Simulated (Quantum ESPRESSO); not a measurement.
# bismuthene, 1 layer: a series in the field along the normal, part 2 of 4

Aim: how the results for bismuthene, 1 layer change with the field along the normal.

Quantum ESPRESSO 7.5; plane-wave DFT, PBE, PseudoDojo fully relativistic norm-conserving pseudopotentials.

So far. Step 2 (Relaxing cell and ions of the reference):  The last row is no step: it is a fresh SCF in the final cell with a new plane-wave basis, -0 meV from the row before.

## 3. Ground state, 0 V/Å

The self-consistent run of this member.

Level of this step: plane-wave DFT, PBE, PseudoDojo fully relativistic norm-conserving pseudopotentials (Quantum ESPRESSO 7.5).

Input file m0.scf.in:

```
&control
  prefix = 'm0.scf'
  outdir = './out'
  pseudo_dir = './pseudo'
  calculation = 'scf'
  tprnfor = .true.
  tefield = .true.
  dipfield = .true.
/
&system
  ibrav = 0
  nat = 2
  ntyp = 1
  ecutwfc = 58
  ecutrho = 232
  occupations = 'smearing'
  smearing = 'fd'
  degauss = 0.002
  edir = 3
  emaxpos = 0.97
  eopreg = 0.04
  eamp = 0.0
  noncolin = .true.
  lspinorb = .true.
  nbnd = 36
/
&electrons
  conv_thr = 1e-09
  mixing_beta = 0.4
  electron_maxstep = 120
  mixing_mode = 'plain'
/
ATOMIC_SPECIES
  Bi  208.9804  Bi.dojo-fr-pbe-0.4-standard.upf
CELL_PARAMETERS angstrom
  4.29078392000000 0.00000000000000 0.00000000000000
  -2.14539196000000 3.71592787700000 0.00000000000000
  0.00000000000000 0.00000000000000 18.74000000000000
ATOMIC_POSITIONS crystal
  Bi  0.666666666700 0.333333333300 0.453575663900
  Bi  0.333333333300 0.666666666700 0.546424336100
K_POINTS automatic
  6 6 1 0 0 0
```

Launch:

```sh
$ OMP_NUM_THREADS=1 mpirun -n 4 pw.x -nk 2 -in m0.scf.in > m0.scf.out
```

Output:

```text
[banner, memory and clock lines left out]
Program PWSCF v.7.5 starts
[citation notice left out]

[...]
bravais-lattice index     =            0
     lattice parameter (alat)  =       8.1084  a.u.
     unit-cell volume          =    2016.3694 (a.u.)^3
     number of atoms/cell      =            2
     number of atomic types    =            1
     number of electrons       =        30.00
     number of Kohn-Sham states=           36
     kinetic-energy cutoff     =      58.0000  Ry
     charge density cutoff     =     232.0000  Ry
     scf convergence threshold =      1.0E-09
     mixing beta               =       0.4000
     number of iterations used =            8  plain     mixing
     Exchange-correlation= PBE
                           (   1   4   3   4   0   0   0)
     Non magnetic calculation with spin-orbit

[...]
PseudoPot. # 1 for Bi read from file:
     ./pseudo/Bi.dojo-fr-pbe-0.4-standard.upf
     Pseudo is Norm-conserving + core correction, Zval = 15.0
     Generated using ONCVPSP code by D. R. Hamann
     Using radial grid of 1562 points, 10 beta functions with:
                l(1) =   0
                l(2) =   0
                l(3) =   1
                l(4) =   1
                l(5) =   1
                l(6) =   1
                l(7) =   2
                l(8) =   2
                l(9) =   2
               l(10) =   2

     atomic species   valence    mass     pseudopotential
     Bi               15.00   208.98040     Bi( 1.00)

     No symmetry found

[...]
number of k points=    20  Fermi-Dirac smearing, width (Ry)=  0.0020
[...]
Dense  grid:   120291 G-vectors     FFT dimensions: (  40,  40, 180)

     Initial potential from superposition of free atoms

     starting charge      29.9978, renormalised to      30.0000

     negative rho (up, down):  6.304E-06 0.000E+00

     Adding external electric field

     Computed dipole along edir(3) :
        Dipole               -0.0000 Ry au,         -0.0000 Debye
        Dipole field         -0.0000 Ry au,

        Potential amp.        0.0000 Ry
        Total length         33.9969 bohr

     Starting wfcs are   36 randomized atomic wfcs

     per-process dynamical memory:   154.9 Mb

     Self-consistent Calculation

     iteration #  1     ecut=    58.00 Ry     beta= 0.40
     Davidson diagonalization with overlap
     ethr =  1.00E-02,  avg # of iterations =  2.0

     Threshold (ethr) on eigenvalues was too large:
     Diagonalizing with lowered threshold

     Davidson diagonalization with overlap
     ethr =  5.30E-05,  avg # of iterations =  4.6

     negative rho (up, down):  1.241E-06 0.000E+00

     Adding external electric field

     Computed dipole along edir(3) :
        Dipole               -0.0000 Ry au,         -0.0000 Debye
        Dipole field         -0.0000 Ry au,

        Potential amp.        0.0000 Ry
        Total length         33.9969 bohr

     total energy              =    -327.57529712 Ry
     estimated scf accuracy    <       0.02071011 Ry

     iteration #  2     ecut=    58.00 Ry     beta= 0.40
[...]
negative rho (up, down):  1.161E-07 0.000E+00

[...]
Dipole               -0.0000 Ry au,         -0.0000 Debye
[...]
total energy              =    -327.57553124 Ry
     estimated scf accuracy    <       0.00407225 Ry

     iteration #  3     ecut=    58.00 Ry     beta= 0.40
[...]
Dipole                0.0001 Ry au,          0.0003 Debye
[...]
total energy              =    -327.57587493 Ry
     estimated scf accuracy    <       0.00026748 Ry

     iteration #  4     ecut=    58.00 Ry     beta= 0.40
[...]
Dipole               -0.0006 Ry au,         -0.0015 Debye
[...]
total energy              =    -327.57590640 Ry
     estimated scf accuracy    <       0.00002622 Ry

     iteration #  5     ecut=    58.00 Ry     beta= 0.40
[...]
Dipole                0.0017 Ry au,          0.0043 Debye
[...]
total energy              =    -327.57590902 Ry
     estimated scf accuracy    <       0.00000288 Ry

     iteration #  6     ecut=    58.00 Ry     beta= 0.40
[...]
Dipole               -0.0001 Ry au,         -0.0002 Debye
[...]
total energy              =    -327.57590919 Ry
     estimated scf accuracy    <       0.00000686 Ry

     iteration #  7     ecut=    58.00 Ry     beta= 0.40
[...]
Dipole               -0.0000 Ry au,         -0.0001 Debye
[...]
total energy              =    -327.57590983 Ry
     estimated scf accuracy    <       0.00000021 Ry

     iteration #  8     ecut=    58.00 Ry     beta= 0.40
[...]
Dipole                0.0000 Ry au,          0.0000 Debye
[...]
total energy              =    -327.57590989 Ry
     estimated scf accuracy    <       0.00000003 Ry

     iteration #  9     ecut=    58.00 Ry     beta= 0.40
[...]
Dipole                0.0000 Ry au,          0.0000 Debye
[...]
total energy              =    -327.57590990 Ry
     estimated scf accuracy    <          1.1E-09 Ry

     iteration # 10     ecut=    58.00 Ry     beta= 0.40
[...]
Dipole               -0.0000 Ry au,         -0.0000 Debye
[...]
End of self-consistent calculation

          k = 0.0000 0.0000 0.0000 ( 14953 PWs)   bands (ev):

   -24.8458 -24.8458 -24.8190 -24.8190 -24.7861 -24.7861 -24.7587 -24.7587
   -21.9226 -21.9226 -21.9113 -21.9113 -21.9054 -21.9054 -21.7108 -21.7108
   -21.6987 -21.6987 -21.6964 -21.6964 -13.1884 -13.1884  -9.1742  -9.1742
    -2.7620  -2.7620  -0.7685  -0.7685  -0.6976  -0.6976   0.0002   0.0002
     1.1426   1.1426   2.4808   2.4808

          k = 0.0000 0.1925 0.0000 ( 15009 PWs)   bands (ev):

   -24.8435 -24.8435 -24.8204 -24.8204 -24.7819 -24.7819 -24.7586 -24.7586
   -21.9274 -21.9274 -21.9042 -21.9042 -21.8856 -21.8856 -21.7243 -21.7243
   -21.7184 -21.7184 -21.6874 -21.6874 -12.9337 -12.9337  -9.2654  -9.2654
    -3.2185  -3.2185  -2.0315  -2.0315  -0.8852  -0.8852   0.1787   0.1787
     1.7271   1.7271   2.2850   2.2850

[...]
the Fermi energy is    -0.3586 ev

!    total energy              =    -327.57590990 Ry
     estimated scf accuracy    <          2.1E-10 Ry
     smearing contrib. (-TS)   =      -0.00000001 Ry
     internal energy E=F+TS    =    -327.57590988 Ry

     The total energy is F=E-TS. E is the sum of the following terms:
     one-electron contribution =    -887.30724427 Ry
     hartree contribution      =     449.47429953 Ry
     xc contribution           =     -86.10247748 Ry
     ewald contribution        =     196.35951234 Ry
     electric field correction =       0.00000000 Ry

     convergence has been achieved in  10 iterations

     Forces acting on atoms (cartesian axes, Ry/au):

     atom    1 type  1   force =    -0.00000004    0.00000001   -0.01061656
     atom    2 type  1   force =     0.00000004   -0.00000001    0.01061656

     Total force =     0.015014     Total SCF correction =     0.000051

[...]
```

Wall time 1.8 min (4 MPI ranks of Arm Neoverse V1, shared host); peak memory 1.1 GiB; 7 min of CPU time.

Numbers from this step:

```
free energy                          : -4456.8973 eV
Fermi energy                         : -0.3586 eV
dipole along the normal              : 0 e·Å
valence top, on the run's zero       : -0.6976 eV
conduction bottom, on the run's zero : 1.96e-4 eV
gap by band count                    : 0.6978 eV
```

## 4. Potential by pp.x, 0 V/Å

plot_num = 11 writes the bare and Hartree potential, from which vacuum levels or, in a crystal, the mean potential are read.

Input file m0.pot.in:

```
&inputpp
  prefix = 'm0.scf'
  outdir = './out'
  filplot = 'm0.pot.dat'
  plot_num = 11
/
```

Launch:

```sh
$ OMP_NUM_THREADS=1 mpirun -n 4 pp.x -in m0.pot.in > m0.pot.out
```

Output:

```text
[banner, memory and clock lines left out]
Program POST-PROC v.7.5 starts

          URL

     ./out/m0.scf.save/

     IMPORTANT: XC functional enforced from input :
     Exchange-correlation= PBE
                           (   1   4   3   4   0   0   0)
     Any further DFT definition will be discarded
     Please, verify this is what you really want

     Adding external electric field

     Computed dipole along edir(3) :
        Dipole               -0.0000 Ry au,         -0.0000 Debye
        Dipole field         -0.0000 Ry au,

        Potential amp.        0.0000 Ry
        Total length         33.9969 bohr

     Calling punch_plot, plot_num =  11

     Adding external electric field

     Computed dipole along edir(3) :
        Dipole               -0.0000 Ry au,         -0.0000 Debye
        Dipole field         -0.0000 Ry au,

        Potential amp.        0.0000 Ry
        Total length         33.9969 bohr

     Writing data to file  m0.pot.dat
     Message from routine chdens:
     namelist plot not found or invalid, exiting
```

The job ended after 0.84 s (4 MPI ranks; peak memory 0.09 GiB; 3.1 s of CPU time).

Numbers from this step:

* slope of the potential above: 2.52e-4 eV/Å
* upper vacuum line continued to the top atoms, over the valence top: 3.964 eV
* slope of the potential below: -2.00e-4 eV/Å
* lower vacuum line continued to the bottom atoms, over the valence top: 3.964 eV
* vacuum level at the upper face over the valence top of the mesh: 3.966 eV
* vacuum level at the lower face over the valence top of the mesh: 3.966 eV

Electrostatic potential energy of an electron, with the sawtooth; zero at the highest filled level of the SCF mesh. Potential energy, planar mean against z:

```
z (Å)  potential energy, planar mean (eV)
  0.0                                3.97
  0.5                                3.97
  1.0                                3.97
  1.5                                3.97
  2.0                                3.97
  2.5                                3.97
  3.0                                3.97
  3.5                                3.97
  4.0                                3.96
  4.5                                3.96
  5.0                                3.96
  5.5                                3.94
  6.0                                3.89
  6.5                                3.71
  7.0                                3.09
  7.5                               0.928
  8.0                               -5.14
  8.5                               -9.80
  9.0                               -6.43
  9.5                               -4.49
 10.0                               -8.95
 10.5                               -8.25
 11.0                               -1.57
 11.5                                2.38
 12.0                                3.50
 12.5                                3.83
 13.0                                3.92
 13.5                                3.95
 14.0                                3.96
 14.5                                3.96
 15.0                                3.97
 15.5                                3.97
 16.0                                3.97
 16.5                                3.97
 17.0                                3.97
 17.5                                3.97
 18.0                                3.97
 18.5                                3.97
```

(Part 2 of 4 ends here.)

[Logs are printed without paths, hosts, clocks, repeated set-up lines and the standing remarks that a program may print on its own settings, such as how far it seeks lower states.]

[Hosts, paths, dates, database ids (printed as entryN), source tags and the programs' standing remarks are cut or masked in the printed files.]

[Maps of the electrostatic potential energy from the unnamed code leave out the sawtooth potential of an applied field or a dipole correction, so their vacuum need not be flat; planar profiles and work functions include it.]
